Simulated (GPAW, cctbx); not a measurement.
# Bi2Te3: the scripts behind a bonding study

Short scripts, each with its output. The start was typed in with rough parameters and relaxed.

### 1. Build the all-electron density and subtract free atoms

```text
cell
1.0
    -2.219439720    3.844182360    0.000000000
    -4.438879440    0.000000000    0.000000000
    -2.219439720    1.281394120   10.596933720
Bi Te
2 3
Direct
0.602221720 0.602221720 0.193334850
0.397778280 0.397778280 0.806665170
0.000000000 0.000000000 0.000000000
0.214538420 0.214538420 0.356384730
0.785461570 0.785461570 0.643615290
```

```python
import numpy as np
from ase.io import read
from ase.units import Bohr
from gpaw import GPAW, PW, FermiDirac
from gpaw.calculator import GPAW as OldGPAW
from gpaw.mpi import serial_comm, world
from scipy.special import erfc
from scipy.spatial import cKDTree

atoms = read("cell.vasp")
atoms.calc = GPAW(mode=PW(450), xc="PBE", kpts={"size": (6, 6, 6), "gamma": True},
                 occupations=FermiDirac(0.1), maxiter=120, symmetry={"tolerance": 1e-5}, txt="scf.txt")
atoms.get_potential_energy()
rho = atoms.calc.get_all_electron_density(gridrefinement=2)
moments = atoms.get_magnetic_moments() if atoms.calc.get_number_of_spins() == 2 else np.zeros(len(atoms))
total = atoms.get_magnetic_moment() if moments.any() else 0.0
if world.rank == 0:
    free = OldGPAW(mode=PW(450), xc="PBE", txt=None, communicator=serial_comm)
    neutral = atoms.copy()
    neutral.set_initial_magnetic_moments(None)
    free.initialize(neutral)
    free.set_positions(neutral)
    drho = rho - free.get_all_electron_density(gridrefinement=2)
    # GPAW starts from confined atoms: exchange their smooth part for that of the datasets' free atoms
    h = np.stack(np.meshgrid(*[np.fft.fftfreq(n, 1 / n) for n in drho.shape], indexing="ij"), -1)
    gabs = np.linalg.norm(h @ atoms.cell.reciprocal(), axis=-1)
    tails = np.fft.fftn(free.get_pseudo_density(gridrefinement=2))
    g, form, v0 = np.linspace(0, gabs.max(), 1500), {}, 0
    for e in set(atoms.symbols):
        idx = atoms.symbols.search(e)
        d = free.setups[idx[0]].data
        r, w = d.rgd.r_g * Bohr, d.rgd.r_g**2 * d.rgd.dr_g
        j0 = np.sinc(2 * g[:, None] * r)
        smooth = sum(f * p**2 for f, p in zip(d.f_j, d.phit_jg)) + np.sqrt(4 * np.pi) * d.nct_g
        full = sum(f * p**2 for f, p in zip(d.f_j, d.phi_jg)) + np.sqrt(4 * np.pi) * d.nc_g
        phase = sum(np.exp(-2j * np.pi * h @ s) for s in atoms.get_scaled_positions()[idx])
        tails -= np.interp(gabs, g, j0 @ (smooth * w)) * phase * drho.size / atoms.get_volume()
        form[e] = j0 @ (full * w)
        v0 += 2 * np.pi / 3 * 14.3996 * (full * w * r**2).sum() * len(idx)  # V A^3
    tails *= 0.5 * erfc((gabs - 1.8) / 0.25)  # the tails differ at long wavelengths alone
    drho += np.fft.ifftn(tails).real  # crystal minus superposed spherical free atoms
    np.save("drho.npy", drho)
    dv = atoms.get_volume() / drho.size
    print("grid", drho.shape, " electrons %.3f" % (rho.sum() * dv), " moved by bonding %.3f e" % (abs(drho).sum() * dv / 2))
    pts = np.indices(drho.shape).reshape(3, -1).T / drho.shape @ atoms.cell
    shifts = (np.indices((3, 3, 3)).reshape(3, -1).T - 1) @ atoms.cell
    images = (atoms.positions[None] + shifts[:, None]).reshape(-1, 3)
    dist, idx = cKDTree(images).query(pts, k=4)
    out = drho.ravel()[dist[:, 0] > 0.5]
    print("deformation density beyond 0.5 A of the nuclei: max %.3f, min %.3f e/A^3" % (out.max(), out.min()))
    tie = dist < dist[:, :1] + 1e-4
    q = -np.bincount((idx % len(atoms))[tie], (drho.ravel()[:, None] / tie.sum(1, keepdims=True) * tie)[tie], len(atoms)) * dv
    print("atom        x       y       z   Voronoi charge  moment")
    for a, s, c, m in zip(atoms, atoms.get_scaled_positions(), q, moments):
        print("%-2s%-3d %7.4f %7.4f %7.4f %10.3f %10.2f" % (a.symbol, a.index + 1, *s, c, m))
    np.savez("free.npz", g=g, **form)
    print("mean inner potential of superposed free atoms %.3f V" % (v0 / atoms.get_volume()))
    print("total magnetic moment %.3f muB" % total)
```

```console
$ OMP_NUM_THREADS=1 mpirun -n 8 gpaw python run.py > gpaw.log
```

```text
gpts.py:43: UserWarning: Initial realspace grid (24,24,54) inconsistent with symmetries.
gpts.py:70: UserWarning: Using symmetrized grid: (54,54,54).
gpts.py:43: UserWarning: Initial realspace grid (24,24,54) inconsistent with symmetries.
gpts.py:70: UserWarning: Using symmetrized grid: (54,54,54).
gpts.py:43: UserWarning: Initial realspace grid (24,24,54) inconsistent with symmetries.
gpts.py:70: UserWarning: Using symmetrized grid: (54,54,54).
gpts.py:43: UserWarning: Initial realspace grid (24,24,54) inconsistent with symmetries.
gpts.py:43: UserWarning: Initial realspace grid (24,24,54) inconsistent with symmetries.
gpts.py:43: UserWarning: Initial realspace grid (24,24,54) inconsistent with symmetries.
gpts.py:43: UserWarning: Initial realspace grid (24,24,54) inconsistent with symmetries.
gpts.py:70: UserWarning: Using symmetrized grid: (54,54,54).
gpts.py:70: UserWarning: Using symmetrized grid: (54,54,54).
gpts.py:70: UserWarning: Using symmetrized grid: (54,54,54).
gpts.py:43: UserWarning: Initial realspace grid (24,24,54) inconsistent with symmetries.
gpts.py:70: UserWarning: Using symmetrized grid: (54,54,54).
gpts.py:70: UserWarning: Using symmetrized grid: (54,54,54).
grid (108, 108, 108)  electrons 322.000  moved by bonding 0.898 e
deformation density beyond 0.5 A of the nuclei: max 0.062, min -0.058 e/A^3
atom        x       y       z   Voronoi charge  moment
Bi1    0.6022  0.6022  0.1933      0.247       0.00
Bi2    0.3978  0.3978  0.8067      0.247       0.00
Te3    0.0000  0.0000  0.0000     -0.230       0.00
Te4    0.2145  0.2145  0.3564     -0.132       0.00
Te5    0.7855  0.7855  0.6436     -0.132       0.00
mean inner potential of superposed free atoms 15.808 V
total magnetic moment 0.000 muB
```

Time: 2.9 min on 8 cores of Arm Neoverse N1 (shared host), peak memory 3.4 GiB.

### 2. Fourier-transform the difference

```python
from cctbx import adptbx, crystal, miller, xray
from cctbx.eltbx import tiny_pse
import numpy as np

cs = crystal.symmetry(unit_cell=(4.4389, 4.4389, 31.7908, 90, 90, 120), space_group_symbol='Hall: -R 3 2"')  # R-3m
atoms = [  # label, site, U (iso, or U11 U22 U33 U12 U13 U23 in A^2), occupancy
    ("Bi1", (1/3, 2/3, 0.06444), 0.0000, 1),
    ("Te1", (0, 0, 0), 0.0000, 1),
    ("Te2", (2/3, 1/3, 0.11879), 0.0000, 1),
]
xs = xray.structure(crystal_symmetry=cs)
for label, site, u, occ in atoms:
    u = adptbx.u_cif_as_u_star(cs.unit_cell(), u) if isinstance(u, tuple) else u
    xs.add_scatterer(xray.scatterer(label, site=site, u=u, occupancy=occ))
xs.scattering_type_registry(table="wk1995")
drho = np.load("drho.npy")
T = np.array([[0, -1, 0], [1, 0, 0], [-1, -1, 3]])  # conventional axes in terms of the primitive ones
dF = np.fft.ifftn(drho) * 542.47385  # electrons a conventional cell, indexed by primitive hkl
ms = miller.build_set(cs, anomalous_flag=False, d_min=0.9).sort("resolution")
iam = ms.structure_factors_from_scatterers(xs, algorithm="direct").f_calc()
p1 = xs.expand_to_p1()
z = np.array([tiny_pse.table(sc.scattering_type).atomic_number() for sc in p1.scatterers()])
x = np.array(p1.sites_frac())
free = np.load("free.npz")
print("static structure factors of the conventional cell: F in electrons, V (Mott-Bethe) in volts")
print("   h  k  l      d  |F| table  |F| free   |F| DFT   change   |V| free  |V| DFT  change %")
for h, d, table in list(zip(ms.indices(), ms.d_spacings().data(), iam.data()))[:16]:
    df = dF[tuple(np.rint(np.linalg.solve(T, h)).astype(int))]
    phase = np.exp(2j * np.pi * x @ h)
    f = sum(np.interp(1 / d, free["g"], free[sc.scattering_type]) * p for sc, p in zip(p1.scatterers(), phase))
    fz = (z * phase).sum()
    c = 14.3996 * d * d / (np.pi * cs.unit_cell().volume())
    v0, v1 = abs(fz - f) * c, abs(fz - f - df) * c
    print("%4d%3d%3d %7.4f %9.3f %9.3f %9.3f %8.3f %9.3f %8.3f %8s" % (h + (d, abs(table), abs(f), abs(f + df), abs(f + df) - abs(f), v0, v1, "%.1f" % (100 * (v1 / v0 - 1)) if v0 > 0.02 else "-")))
```

```console
$ python run.py
```

```text
static structure factors of the conventional cell: F in electrons, V (Mott-Bethe) in volts
   h  k  l      d  |F| table  |F| free   |F| DFT   change   |V| free  |V| DFT  change %
   0  0  3 10.5969   134.560   134.495   134.454   -0.041     1.700    1.738      2.3
   0  0  6  5.2985   280.117   279.844   279.343   -0.501     3.193    3.312      3.7
   1  0  1  3.8164   165.342   165.001   164.415   -0.586     1.086    1.158      6.6
   1  0 -2  3.7365    17.337    17.192    16.905   -0.288     0.254    0.220    -13.4
   0  0  9  3.5323    11.299    10.828     9.859   -0.969     1.414    1.312     -7.2
   1  0  4  3.4606    71.205    70.792    70.007   -0.784     0.431    0.352    -18.4
   1  0 -5  3.2897   819.015   819.022   819.238    0.216    10.402   10.382     -0.2
   1  0  7  2.9342    36.960    37.097    37.176    0.079     0.876    0.870     -0.7
   1  0 -8  2.7630   252.529   252.500   252.659    0.159     2.828    2.818     -0.4
   0  0 12  2.6492    37.438    37.534    37.294   -0.240     0.730    0.744      1.9
   1  0 10  2.4499   690.857   690.886   690.512   -0.373     7.546    7.565      0.3
   1  0-11  2.3101   326.586   326.508   326.449   -0.058     3.138    3.140      0.1
   1  1  0  2.2194   769.920   770.021   769.490   -0.531     8.157    8.179      0.3
   1  1  3  2.1723   113.166   113.107   113.044   -0.063     0.924    0.927      0.3
   0  0 15  2.1194   560.602   560.589   560.082   -0.507     5.484    5.504      0.4
   1  0 13  2.0633   365.226   365.274   364.974   -0.299     3.725    3.736      0.3
```

Time: 0.63 s on 1 core of Arm Neoverse N1 (shared host), peak memory 0.12 GiB.

[Outputs are excerpts: Python notices, other lines and further rows are left out; steps that failed or that the build refused (PBEsol, TPSS) are not shown.]

[Logs are printed without paths, hosts, clocks, repeated set-up lines and the standing remarks that a program may print on its own settings, such as how far it seeks lower states.]
